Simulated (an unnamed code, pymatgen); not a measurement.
**Powder indexing, worked**

Radiation: neutrons of λ = 1 Å. One phase. Its formula is NbSi. Its calculated density is 5.42 g/cm³.

The pattern is calculated, not measured: kinematic powder neutron diffraction, constant wavelength, bound coherent scattering lengths of natural elements, Lorentz factor 1/(sin² θ cos θ), nuclear scattering alone (pymatgen; no thermal factor). Listed are lines of intensity 0.1 or more between 1° and 80°, the first 20.

```csv
2θ (°),d (Å),I
11.166,5.1393,12.2
21.461,2.6854,100.0
22.440,2.5697,45.9
24.254,2.3801,10.6
30.534,1.8989,50.9
31.246,1.8566,97.5
32.605,1.7812,6.1
33.939,1.7131,1.4
38.223,1.5272,67.3
40.510,1.4443,4.1
43.725,1.3427,26.5
45.273,1.2991,3.4
45.804,1.2848,12.2
46.294,1.2720,3.2
49.207,1.2010,43.2
49.689,1.1900,42.5
50.625,1.1694,5.5
51.113,1.1590,40.6
54.718,1.0880,72.6
56.051,1.0641,35.0
```

Find the lattice, the cell and the symmetry.

A cell with tetragonal axes accounts for every line: 1/d² = (h² + k²)/a² + l²/c². Least squares over the listed lines gives 1/a² = 0.138670 and 1/c² = 0.037860 Å⁻².

```
2θ (°)  1/d² obs  hkl  1/d² calc
11.166   0.03786  001    0.03786
21.461   0.13867  100    0.13867
22.440   0.15144  002    0.15144
24.254   0.17653  101    0.17653
30.534   0.27734  110    0.27734
31.246   0.29010  102    0.29011
32.605   0.31519  111    0.31520
33.939   0.34074  003    0.34074
38.223   0.42878  112    0.42878
40.510   0.47941  103    0.47941
43.725   0.55467  200    0.55468
45.273   0.59254  201    0.59254
45.804   0.60577  004    0.60576
46.294   0.61808  113    0.61808
49.207   0.69334  210    0.69335
49.689   0.70613  202    0.70612
50.625   0.73121  211    0.73121
51.113   0.74443  104    0.74443
54.718   0.84480  212    0.84479
56.051   0.88309  114    0.88310
```

Cell: a = 2.6854 Å, c = 5.1394 Å; volume 37.1 Å³.

In the true structure no condition holds for general hkl: the lattice is primitive. The space group sets no further condition on zones or rows. Absences alone leave P4, P-4, P4/m, P422, P4mm, P-42m, P-4m2 and P4/mmm; intensities must choose among them.

Z = ρV/(1.6605 M) = 5.42 × 37.1/(1.6605 × 120.99) = 1.00, so Z = 1.

The pattern was computed from this structure, NbSi, P4/mmm (no. 123):

```
site  atom  x  y    z
  1b    Nb  0  0  1/2
  1a    Si  0  0    0
```

A made-up structure: cell and coordinates come from a PBE relaxation of a made-up starting structure.

Run times and hardware (NbSi), all on 4 threads of Arm Neoverse V2, shared host:

| program | run | level | atoms | k-mesh | cutoff | wall time |
| --- | --- | --- | --- | --- | --- | --- |
| pymatgen | neutron powder pattern | – | – | – | – | 1.2 s |
| unnamed code | cell relaxation | PBE | 2 | 10×10×5 | 420 eV | 2 s |

[Logs are printed without paths, hosts, clocks, repeated set-up lines and the standing remarks that a program may print on its own settings, such as how far it seeks lower states.]

[A formula made up here can match a known compound.]
